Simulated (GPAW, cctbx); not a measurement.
## Reading charge transfer from structure factors

TiS, P6_3/mmc (no. 194), a = 3.2681 Å, b = 3.2681 Å, c = 6.4402 Å, α = 90.00°, β = 90.00°, γ = 120.00°.

| atom | mult. | x | y | z |
| --- | --- | --- | --- | --- |
| Ti1 | 2 | 0 | 0 | 0 |
| S1 | 2 | 1/3 | 2/3 | 1/4 |

The structure was built from the NiAs structure type, with a starting volume within about 10 % of a database entry's, and then relaxed; it need not be the stable form.

Absolute values of the static structure factors of the conventional cell from DFT (PBE, GPAW) against free spherical atoms, in electrons:

```csv
hkl,d (Å),free atoms,crystal
002,3.220,10.01,9.93
100,2.830,21.67,21.61
101,2.591,19.61,19.77
102,2.126,40.16,40.00
103,1.710,15.89,15.81
110,1.634,43.98,43.81
004,1.610,43.61,43.36
112,1.457,7.31,7.39
200,1.415,15.42,15.34
104,1.399,15.28,15.34
```

**Question.** Which way does charge move, and which reflections show it best?

Project each element's phase sum on the total phase. |F| rises if density moves to atoms that scatter in phase and falls if it moves to atoms that scatter against it; the rule is for low angles, since changes of shape take over beyond. Where all elements are in phase the terms compete, and the compactness of the donor's and the acceptor's density matters too.

| hkl | Ti in phase | S in phase | change (e) | (%) |
| --- | --- | --- | --- | --- |
| 002 | +2.0 | -2.0 | -0.08 | -0.8 |
| 100 | +2.0 | -1.0 | -0.05 | -0.2 |
| 101 | 0.0 | +1.7 | +0.16 | +0.8 |
| 102 | +2.0 | +1.0 | -0.17 | -0.4 |
| 103 | 0.0 | +1.7 | -0.07 | -0.5 |
| 110 | +2.0 | +2.0 | -0.17 | -0.4 |
| 004 | +2.0 | +2.0 | -0.25 | -0.6 |
| 112 | +2.0 | -2.0 | +0.08 | +1.1 |

Low-angle reflections that set elements apart and change by more than 0.05 e: 002, 100, 101 and 103. The signs fit a gain of density on S and a loss on Ti, apart from 103. The best witness is 101, +0.8 %, where S enters with +1.7. The real-space density agrees: Voronoi charges Ti +0.11, S -0.11 e. The shortest bond, Ti–S, has Δρ = +0.04 e/Å³ at its midpoint. Limits: no Hubbard U on Ti.

Measured cost of the runs behind these results (TiS), on shared hosts:

| program | run | level | atoms | k-mesh | cutoff | hardware | wall time |
| --- | --- | --- | --- | --- | --- | --- | --- |
| GPAW | relaxation | PBE | 4 | 5×5×3 | 570 eV | 4 MPI ranks of Arm Neoverse N1 | 72 s |
| GPAW | SCF and density | PBE | 4 | 7×7×3 | 450 eV | 4 MPI ranks of Arm Neoverse N1 | 12 s |
| cctbx | structure factors | – | – | – | – | 1 thread of Arm Neoverse N1 | 0.47 s |

Each time is that of one step. Some steps read the files of earlier runs, which need not all be listed here.

[Outputs are excerpts: Python notices, other lines and further rows are left out; steps that failed or that the build refused (PBEsol, TPSS) are not shown.]

[Logs are printed without paths, hosts, clocks, repeated set-up lines and the standing remarks that a program may print on its own settings, such as how far it seeks lower states.]
